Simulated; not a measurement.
## Simulated STM of Cu(110)-(2x1)-S added row

What would an STM show on Cu(110)-(2x1)-S added row at several biases?

Program: an electronic-structure code. Level of theory: plane-wave DFT, LDA, built-in PAW, in the first sound run; inputs show where later runs differ. Results are calculated unless marked as measured.

## (1) The structure

The cell holds 10 atoms: 9 Cu and 1 S. Its edges and angles: a = 3.610 Å, b = 5.105 Å, c = 23.005 Å, α = 90.0°, β = 90.0°, γ = 90.0°. Vacuum lies along c.

## (2) Relaxing the slab

The structure is relaxed first, because levels and dipoles at a surface follow the positions of the outer atoms.

Input file input.yaml:

```yaml
crystal:
  lattice:
    - [3.61, 0.0, 0.0]
    - [0.0, 5.1053109602, 0.0]
    - [0.0, 0.0, 23.0053109602]
  atoms:
    - { symbol: Cu, position: [0.0, 0.0, 0.3694799003] }
    - { symbol: Cu, position: [0.0, 0.5, 0.3694799003] }
    - { symbol: Cu, position: [0.5, 0.25, 0.4249595998] }
    - { symbol: Cu, position: [0.5, 0.75, 0.4249595998] }
    - { symbol: Cu, position: [0.0, 0.0, 0.4804392994] }
    - { symbol: Cu, position: [0.0, 0.5, 0.4804392994] }
    - { symbol: Cu, position: [0.5, 0.25, 0.5359189989] }
    - { symbol: Cu, position: [0.5, 0.75, 0.5359189989] }
    - { symbol: Cu, position: [0.0, 0.0, 0.5913986985] }
    - { symbol: S, position: [0.5, 0.0, 0.6305200997] }
kpoints:
  mp_grid: { grid: [8, 6, 1] }
hamiltonian:
  xc: lda
scf:
  occupations: { method: fermi_dirac, width: 0.1 }
  convergence: { dr2_threshold: 1.0e-08 }
efield:
  axis: 3
  dipole_correction: true
  ramp_position: 0.97
  ramp_width: 0.06
relax:
  f_tol: 0.015
  max_steps: 90
  constraints: [{ sites: [0, 1, 2, 3] }]
output:
  write_potential: true
  write_density: true
  volumetric_format: npy
```

Command:

```console
> dft run input.yaml --threads 4 --pin off --max-ram 6144MiB --backend cpu --events-out ev --progress --plain --runs-dir out
```

Numbers of over 12 decimals in the logs are rounded to 6 here.

Log:

```text
Engine: dft, aarch64-unknown-linux-gnu
Pseudopotentials: kind: paw
Pseudopotential: Cu, paw, valence charge 19, recommended cutoff 420 eV (normal), Cu.paw
Pseudopotential: S, paw, valence charge 6, recommended cutoff 420 eV (normal), S.paw
Functional definition: SPW92
  exchange = slater_x
  correlation = pw_c
Crystal: 10 atoms, lattice volume = 423.992 Å³
Basis set: ecut = 420 eV, 8257 PW (Γ)
Bands: 107, of which v1, the nominal top of the filled ones, is band 89 counted from 1 (88 counted from 0)
Symmetry: 4 space group operations
Space group: Pmm2 (ITA 25), of the structure as read, at distance tolerance 7.5e-5 Å
k-points: 20 of 48
Non-local potential: Cu, projectors of the file, l = 0: 3, l = 1: 2, l = 2: 3, l = 3: 1
Non-local potential: S, projectors of the file, l = 0: 2, l = 1: 2, l = 2: 2
PAW form: soft (Blöchl's): semilocal exchange-correlation on the pseudo side does not see the compensation charge
PAW frozen core: Cu, regenerated for the run's functional, and the local potential with it (the file was generated under x = pbe(κ = 0.804, μ = 0.219515), c = pbe(β = 0.066725))
PAW frozen core: S, regenerated for the run's functional, and the local potential with it (the file was generated under x = pbe(κ = 0.804, μ = 0.219515), c = pbe(β = 0.066725))
PAW one-centre angular grid: Cu, 590 points (default); XC on 64 Gauss nodes
PAW one-centre angular grid: S, 110 points (default); XC on 64 Gauss nodes
Initial density: superposition of atomic densities (neutral atoms: chi_scale 0, normalization atom), corrected by the library's trained network
Initial wavefunctions: pseudopotential atomic-orbital guess
Functional: x = slater, c = lda
SCF iter   1: F=—  HF=-59867.163126 eV  |F-HF|=—  |Δ(HF+E_count)|=         —  Δρ=1.07e-2  dr2=3.29e-1  ethr=1.77e-3  p=-0.124 e·Å  D=-5.27e-2 V/Å  ΔV_dip=1.21 eV  dr2_dipole=1.88e-2  V_vac-E_F(+/−)=5.73/4.52 eV  ⟨swp⟩=8.9  Hψ=10280  notcnv=0  defer=82
efield: sawtooth ramp at fractional position 0.9700 (set: `efield.ramp_position`, or a place that a band, a saddle search or an elastic batch's reference lends), width 0.0600; the density the first Hamiltonian is built on has a dipole p = -0.124 e·Å; the dipole correction subtracts the counter field D = -5.27e-2 V/Å, which shifts the + side's vacuum level by +1.21 eV against the − side's; the planar-averaged density in the ramp window peaks in size at 8.3e-6 e/Å³
preconditioner: auto → LDOS  [metal: Δε(μ)=0.045 eV  Ē_g=8.073 eV  σ=0.100 eV  W_gap=0.11  n_scr=96 (ndim 8)  ℏωp=18.5 eV  f_vac=0.652  D(μ)=3.31/eV (n_scr^D=8)  β→1.0]
SCF iter   2: F=—  HF=-59867.573957 eV  |F-HF|=—  |Δ(HF+E_count)|=   4.11e-1  Δρ=2.79e-2  dr2=1.81e0  ethr=1.86e-4  p=-0.091 e·Å  D=-3.88e-2 V/Å  ΔV_dip=0.89 eV  dr2_dipole=1.50e-2  V_vac-E_F(+/−)=5.85/4.96 eV  ⟨swp⟩=3.0  Hψ=5327  notcnv=0  defer=176  recentre
SCF iter   3: F=—  HF=-59867.101360 eV  |F-HF|=—  |Δ(HF+E_count)|=   4.73e-1  Δρ=4.43e-3  dr2=4.78e-2  ethr=1.86e-4  p=-0.111 e·Å  D=-4.74e-2 V/Å  ΔV_dip=1.09 eV  dr2_dipole=7.26e-5  V_vac-E_F(+/−)=5.78/4.69 eV  ⟨swp⟩=2.6  Hψ=3969  notcnv=0  defer=176
SCF iter   4: F=—  HF=-59867.091204 eV  |F-HF|=—  |Δ(HF+E_count)|=   1.02e-2  Δρ=1.01e-3  dr2=4.17e-3  ethr=2.70e-5  p=-0.111 e·Å  D=-4.75e-2 V/Å  ΔV_dip=1.09 eV  dr2_dipole=5.04e-5  V_vac-E_F(+/−)=5.78/4.69 eV  ⟨swp⟩=2.0  Hψ=3492  notcnv=0  defer=172
SCF iter   5: F=—  HF=-59867.091381 eV  |F-HF|=—  |Δ(HF+E_count)|=   1.77e-4  Δρ=1.14e-3  dr2=3.67e-3  ethr=2.35e-6  p=-0.112 e·Å  D=-4.80e-2 V/Å  ΔV_dip=1.10 eV  dr2_dipole=4.69e-5  V_vac-E_F(+/−)=5.78/4.68 eV  ⟨swp⟩=3.2  Hψ=4668  notcnv=0  defer=172
SCF iter   6: F=—  HF=-59867.090857 eV  |F-HF|=—  |Δ(HF+E_count)|=   5.24e-4  Δρ=2.44e-4  dr2=1.95e-4  ethr=2.07e-6  p=-0.112 e·Å  D=-4.78e-2 V/Å  ΔV_dip=1.10 eV  dr2_dipole=7.54e-6  V_vac-E_F(+/−)=5.79/4.69 eV  ⟨swp⟩=2.0  Hψ=2806  notcnv=0  defer=172
SCF iter   7: F=—  HF=-59867.090961 eV  |F-HF|=—  |Δ(HF+E_count)|=   1.04e-4  Δρ=1.03e-4  dr2=3.65e-5  ethr=1.10e-7  p=-0.112 e·Å  D=-4.78e-2 V/Å  ΔV_dip=1.10 eV  dr2_dipole=9.63e-7  V_vac-E_F(+/−)=5.79/4.69 eV  ⟨swp⟩=2.0  Hψ=3433  notcnv=0  defer=172
SCF iter   8: F=—  HF=-59867.090987 eV  |F-HF|=—  |Δ(HF+E_count)|=   2.64e-5  Δρ=4.78e-5  dr2=8.75e-6  ethr=2.06e-8  p=-0.112 e·Å  D=-4.78e-2 V/Å  ΔV_dip=1.10 eV  dr2_dipole=2.54e-7  V_vac-E_F(+/−)=5.79/4.69 eV  ⟨swp⟩=2.0  Hψ=2910  notcnv=0  defer=172
SCF iter   9: F=—  HF=-59867.090837 eV  |F-HF|=—  |Δ(HF+E_count)|=   1.50e-4  Δρ=2.79e-5  dr2=2.26e-6  ethr=4.94e-9  p=-0.112 e·Å  D=-4.78e-2 V/Å  ΔV_dip=1.10 eV  dr2_dipole=3.48e-8  V_vac-E_F(+/−)=5.79/4.69 eV  ⟨swp⟩=2.0  Hψ=3055  notcnv=0  defer=172
SCF iter  10: F=—  HF=-59867.090841 eV  |F-HF|=—  |Δ(HF+E_count)|=   3.44e-6  Δρ=7.95e-6  dr2=2.84e-7  ethr=1.28e-9  p=-0.112 e·Å  D=-4.78e-2 V/Å  ΔV_dip=1.10 eV  dr2_dipole=3.37e-8  V_vac-E_F(+/−)=5.79/4.69 eV  ⟨swp⟩=2.0  Hψ=3014  notcnv=0  defer=172
SCF iter  11: F=—  HF=-59867.090841 eV  |F-HF|=—  |Δ(HF+E_count)|=   5.11e-7  Δρ=6.71e-6  dr2=1.49e-7  ethr=1.61e-10  p=-0.112 e·Å  D=-4.78e-2 V/Å  ΔV_dip=1.10 eV  dr2_dipole=7.31e-9  V_vac-E_F(+/−)=5.79/4.69 eV  ⟨swp⟩=2.0  Hψ=3023  notcnv=0  defer=172
SCF iter  12: F=—  HF=-59867.090841 eV  |F-HF|=—  |Δ(HF+E_count)|=   1.10e-7  Δρ=2.10e-6  dr2=1.40e-8  ethr=8.43e-11  p=-0.112 e·Å  D=-4.78e-2 V/Å  ΔV_dip=1.10 eV  dr2_dipole=7.80e-10  V_vac-E_F(+/−)=5.79/4.69 eV  ⟨swp⟩=2.0  Hψ=2832  notcnv=0  defer=172
SCF iter  13: F=-59867.090841 eV  HF=-59867.090841 eV  |F-HF|=1.08e-8  |Δ(HF+E_count)|=   9.05e-8  Δρ=8.11e-7  dr2=2.52e-9  ethr=5.65e-12  p=-0.112 e·Å  D=-4.78e-2 V/Å  ΔV_dip=1.10 eV  dr2_dipole=1.75e-10  V_vac-E_F(+/−)=5.79/4.69 eV  ⟨swp⟩=9.1  Hψ=13579  notcnv=0
SCF 1 converged in 13 iterations: F = -59867.090841 eV  dr2 = 2.52e-9
  greatest PAW one-centre occupation: 1.000 electrons in one spin orbital (limit 2), on the Cu atom at site 1 (counted from 0), in its partial waves of l = 0
relax step   1: F+E_penalty+E_count = -59867.09084149 eV  Δ(F+E_penalty+E_count) = +0.000e0 eV  max|allowed force component| = 1.344e0 eV/Å  Δτ_max = 0.0000 Å  (13 SCF iters, accepted)
Initial density: handed on by an earlier stage of this run
Initial wavefunctions: those handed on with the density
iter 1 solved again at ethr=1.71e-4 eV; its pass at ethr=3.10e-3 eV (dr2=3.02e-1 eV) is discarded
SCF iter   1: F=—  HF=-59867.383256 eV  |F-HF|=—  |Δ(HF+E_count)|=         —  Δρ=1.07e-2  dr2=3.04e-1  ethr=1.71e-4  p=-0.112 e·Å  D=-4.78e-2 V/Å  ΔV_dip=1.10 eV  dr2_dipole=1.87e-2  V_vac-E_F(+/−)=5.77/4.67 eV  ⟨swp⟩=1.4  Hψ=8878  notcnv=0  defer=147
[...]
SCF iter  12: F=—  HF=-59867.404015 eV  |F-HF|=—  |Δ(HF+E_count)|=   2.26e-6  Δρ=5.49e-6  dr2=1.10e-7  ethr=3.45e-10  p=-0.111 e·Å  D=-4.72e-2 V/Å  ΔV_dip=1.09 eV  dr2_dipole=1.56e-9  V_vac-E_F(+/−)=5.78/4.70 eV  ⟨swp⟩=2.0  Hψ=2776  notcnv=0  defer=171
SCF iter  13: F=—  HF=-59867.404016 eV  |F-HF|=—  |Δ(HF+E_count)|=   1.05e-6  Δρ=1.83e-6  dr2=1.01e-8  ethr=6.19e-11  p=-0.111 e·Å  D=-4.72e-2 V/Å  ΔV_dip=1.09 eV  dr2_dipole=2.15e-10  V_vac-E_F(+/−)=5.78/4.70 eV  ⟨swp⟩=2.0  Hψ=3025  notcnv=0  defer=171
SCF iter  14: F=-59867.404016 eV  HF=-59867.404016 eV  |F-HF|=3.52e-9  |Δ(HF+E_count)|=   1.89e-7  Δρ=1.09e-6  dr2=3.17e-9  ethr=5.65e-12  p=-0.111 e·Å  D=-4.72e-2 V/Å  ΔV_dip=1.09 eV  dr2_dipole=1.24e-11  V_vac-E_F(+/−)=5.78/4.70 eV  ⟨swp⟩=9.2  Hψ=14422  notcnv=0
SCF 3 converged in 14 iterations: F = -59867.404016 eV  dr2 = 3.17e-9
relax step   3: F+E_penalty+E_count = -59867.40401625 eV  Δ(F+E_penalty+E_count) = -1.195e-1 eV  max|allowed force component| = 2.016e-1 eV/Å  Δτ_max = 0.1960 Å  (14 SCF iters, accepted)
[...]
relax step   4: F+E_penalty+E_count = -59867.41012434 eV  Δ(F+E_penalty+E_count) = -6.108e-3 eV  max|allowed force component| = 1.537e-1 eV/Å  Δτ_max = 0.0530 Å  (11 SCF iters, accepted)
[...]
relax step   5: F+E_penalty+E_count = -59867.41177352 eV  Δ(F+E_penalty+E_count) = -1.649e-3 eV  max|allowed force component| = 1.834e-2 eV/Å  Δτ_max = 0.0113 Å  (9 SCF iters, accepted)
SCF iter   1: F=—  HF=-59867.412007 eV  |F-HF|=—  |Δ(HF+E_count)|=         —  Δρ=1.15e-4  dr2=2.56e-5  ethr=1.97e-7  p=-0.110 e·Å  D=-4.68e-2 V/Å  ΔV_dip=1.08 eV  dr2_dipole=2.35e-7  V_vac-E_F(+/−)=5.76/4.69 eV  ⟨swp⟩=2.5  Hψ=3868  notcnv=0  defer=171
efield: sawtooth ramp at fractional position 0.9700 (set: `efield.ramp_position`, or a place that a band, a saddle search or an elastic batch's reference lends), width 0.0600; the density the first Hamiltonian is built on has a dipole p = -0.110 e·Å; the dipole correction subtracts the counter field D = -4.68e-2 V/Å, which shifts the + side's vacuum level by +1.08 eV against the − side's; the planar-averaged density in the ramp window peaks in size at 9.7e-6 e/Å³
preconditioner: auto → LDOS  [metal: Δε(μ)=0.049 eV  Ē_g=8.378 eV  σ=0.100 eV  W_gap=0.12  n_scr=96 (ndim 8)  ℏωp=18.5 eV  f_vac=0.662  D(μ)=3.33/eV (n_scr^D=8)  β→1.0]
SCF iter   2: F=—  HF=-59867.411966 eV  |F-HF|=—  |Δ(HF+E_count)|=   4.12e-5  Δρ=4.21e-5  dr2=9.50e-6  ethr=1.45e-8  p=-0.109 e·Å  D=-4.67e-2 V/Å  ΔV_dip=1.07 eV  dr2_dipole=1.51e-6  V_vac-E_F(+/−)=5.76/4.69 eV  ⟨swp⟩=2.2  Hψ=4067  notcnv=0  defer=171
SCF iter   3: F=—  HF=-59867.411803 eV  |F-HF|=—  |Δ(HF+E_count)|=   1.63e-4  Δρ=4.97e-5  dr2=6.25e-6  ethr=5.37e-9  p=-0.109 e·Å  D=-4.67e-2 V/Å  ΔV_dip=1.07 eV  dr2_dipole=1.76e-8  V_vac-E_F(+/−)=5.76/4.69 eV  ⟨swp⟩=2.1  Hψ=3688  notcnv=0  defer=171
SCF iter   4: F=—  HF=-59867.411802 eV  |F-HF|=—  |Δ(HF+E_count)|=   7.77e-7  Δρ=9.46e-6  dr2=2.62e-7  ethr=3.53e-9  p=-0.109 e·Å  D=-4.67e-2 V/Å  ΔV_dip=1.07 eV  dr2_dipole=1.39e-8  V_vac-E_F(+/−)=5.76/4.69 eV  ⟨swp⟩=2.3  Hψ=3674  notcnv=0  defer=171
SCF iter   5: F=—  HF=-59867.411802 eV  |F-HF|=—  |Δ(HF+E_count)|=   1.11e-7  Δρ=2.50e-6  dr2=1.64e-8  ethr=1.48e-10  p=-0.109 e·Å  D=-4.67e-2 V/Å  ΔV_dip=1.07 eV  dr2_dipole=1.17e-10  V_vac-E_F(+/−)=5.76/4.69 eV  ⟨swp⟩=3.0  Hψ=3805  notcnv=0  defer=171
SCF iter   6: F=-59867.411802 eV  HF=-59867.411802 eV  |F-HF|=4.97e-8  |Δ(HF+E_count)|=   5.76e-8  Δρ=9.01e-7  dr2=2.86e-9  ethr=5.65e-12  p=-0.109 e·Å  D=-4.67e-2 V/Å  ΔV_dip=1.07 eV  dr2_dipole=3.41e-11  V_vac-E_F(+/−)=5.76/4.69 eV  ⟨swp⟩=9.2  Hψ=14247  notcnv=0
SCF 6 converged in 6 iterations: F = -59867.411802 eV  dr2 = 2.86e-9
relax step   6: F+E_penalty+E_count = -59867.41180210 eV  Δ(F+E_penalty+E_count) = -2.858e-5 eV  max|allowed force component| = 6.416e-4 eV/Å  Δτ_max = 0.0017 Å  (6 SCF iters, accepted)
NSCF: frozen V_eff on 20 k-points
the band table was solved once a step of the walk had ended and its energy, with any forces and stress, was formed, with the checks that follow a solve (11493 applications of the Hamiltonian). They found nothing against the state; the energy, forces and stress were not computed again (output.eigenvalues in the input reference)
WARN: The output density's exchange-correlation potential varies sharply where the density is thin. Do not read a vacuum level from v_tot or v_xc, or from such a field of the output density. On a cell that repeats whose density bears no net charge and no dipole along the vacuum's axis use v_es (v_loc + v_h of the components); under efield.dipole_correction with no amplitude use v_es + v_field, which holds any externa [...]
SCF converged after 6 iterations
Free energy (F): -59867.411802 eV
Harris-Foulkes:  -59867.411802 eV  (|F-HF|=4.97e-8)
Internal energy: -59867.299724 eV  (E = F + TS)
E sigma→0 (E₀):  -59867.355763 eV
Entropy (-TS):   -0.112078 eV (-11.208 meV/atom)
Fermi energy:    0.685871 eV
Dipole field:    D = -0.046704 V/Å  (p = -0.109434 e·Å, saw-weighted, corrected)
Work function:   Φ+ = 5.7637 eV   Φ− = 4.6892 eV
Levels:          The Fermi level and band energies are counted from a zero that moves with the ramp; work functions are not
--- Per-component energies (eV) ---
  E_band       = -5971.868487
  E_kinetic    = 2813.770336
  E_local      = -366626.109929  (includes V_loc(G=0)·N_el)
  E_nonlocal   = 3589.623088
  E_hartree    = 179735.485577
  E_xc         = -894.150325
  E_vxc        = -1122.520757  (∫ρ·V_xc dr)
  E_paw        = -14917.878023  (= ΣΔE_a)
  E_vpaw       = -4091.718885  (= ΣTr[D̂ρ^β])
  E_aug_tail   = 0.001864  (compensation charges beyond the density's cutoff)
  E_efield     = 0.002555  (sawtooth field / dipole correction)
  E_vefield    = -5.892949  (∫n·V_field dr)
  E_ewald      = 136427.754994
  E_core_change = 4.200138  (= ΣΔE_core)
  E_smearing   = -0.112078  (= −TS)
  E_closure    = -0.000000  (closes the sum)
  Σ components = -59867.411802   (vs F -59867.411802, Δ=0.00e0)
--- Forces (eV/Å), atoms counted from 1 ---
  atom   1  Cu     0.00000000     0.00000000     0.49824521
  atom   2  Cu     0.00000000     0.00000000     0.75166324
  atom   3  Cu     0.00000000     0.22427656    -0.62590885
  atom   4  Cu     0.00000000    -0.22427656    -0.62590885
  atom   5  Cu     0.00000000     0.00000000     0.00052020
  atom   6  Cu     0.00000000     0.00000000     0.00056709
  atom   7  Cu     0.00000000     0.00002275     0.00027082
  atom   8  Cu     0.00000000    -0.00002275     0.00027082
  atom   9  Cu     0.00000000     0.00000000    -0.00064160
  atom  10  S      0.00000000     0.00000000     0.00025110
  max |Σ_I F_I| component: 6.71e-4 eV/Å
--- Band table (eV; the first three rows and the last of 20) ---
  k-point 0: bands = [... 85 lower, -0.2395, 0.5278, 0.6414, 0.6703, 1.3752, 2.0994, 2.2107, 3.7741, ... 14 higher]
  k-point 1: bands = [... 85 lower, -0.4231, -0.1777, 0.6289, 0.7339, 1.6560, 2.4414, 3.0670, 4.0445, ... 14 higher]
  k-point 2: bands = [... 85 lower, -0.7876, -0.3375, 0.3938, 0.7781, 1.9166, 2.9344, 4.3230, 4.8093, ... 14 higher]
  k-point 19: bands = [... 85 lower, -0.3470, -0.3167, 0.0975, 0.2333, 1.0809, 1.1403, 1.8027, 2.4457, ... 14 higher]
--- Relaxed structure (6 steps of the walk, 6 accepted, 0 SCFs on fresh bases) ---
  F+E_penalty+E_count = -59867.41180210 eV   max|allowed force component| = 6.416e-4 eV/Å
  atoms:
    - { symbol: Cu, position: [0.0, 0.0, 0.3694799003] }
    - { symbol: Cu, position: [0.0, 0.5, 0.3694799003] }
    - { symbol: Cu, position: [0.5, 0.25, 0.4249595998] }
    - { symbol: Cu, position: [0.5, 0.750000, 0.4249595998] }
    - { symbol: Cu, position: [0.0, 0.0, 0.472330] }
    - { symbol: Cu, position: [0.0, 0.5, 0.478460] }
    - { symbol: Cu, position: [0.5, 0.253940, 0.530130] }
    - { symbol: Cu, position: [0.5, 0.746060, 0.530130] }
    - { symbol: Cu, position: [0.0, 0.0, 0.573991] }
    - { symbol: S, position: [0.5, 0.0, 0.617682] }
```

The job ended after 2.4 min (4 threads of Arm Neoverse V2, shared host; peak memory 1.5 GiB; 9.3 min of CPU time).

This run has no spin polarisation although its electron count is odd.

Step by step:

```
step  energy less that of the first step (eV)  largest force component (eV/Å)
   1                                   0.0000                          1.3436
   2                                  -0.1937                          0.8971
   3                                  -0.3132                          0.2016
   4                                  -0.3193                          0.1537
   5                                  -0.3209                          0.0183
   6                                  -0.3210                          0.0006
```

The run keeps the 4 symmetry operations that it works with, so distortions that break them were not tested.

The atoms that moved most (Å):

```
atom     dx      dy      dz  length
 Cu9  0.000   0.000  -0.400   0.400
 S10  0.000   0.000  -0.295   0.295
 Cu5  0.000   0.000  -0.187   0.187
 Cu8  0.000  -0.020  -0.133   0.135
 Cu7  0.000   0.020  -0.133   0.135
 Cu6  0.000   0.000  -0.046   0.046
```

This step gave:

| Property | Result |
| --- | --- |
| energy at zero smearing | -59867.3558 eV |
| work function, upper face | 5.764 eV |
| work function, lower face | 4.689 eV |
| dipole along the normal | -0.1094 e·Å |
| step between the vacuum levels | 1.074 eV |

The relaxation took 6 steps and lowered the energy by 0.32 eV; the largest force on the free atoms ends at 6.4e-4 eV/Å.

The work function of the upper face is 5.76 eV.

(Continued in part 2 of 3.)

[Logs are printed without paths, hosts, clocks, repeated set-up lines and the standing remarks that a program may print on its own settings, such as how far it seeks lower states.]

[Hosts, paths, dates, database ids (printed as entryN), source tags and the programs' standing remarks are cut or masked in the printed files.]
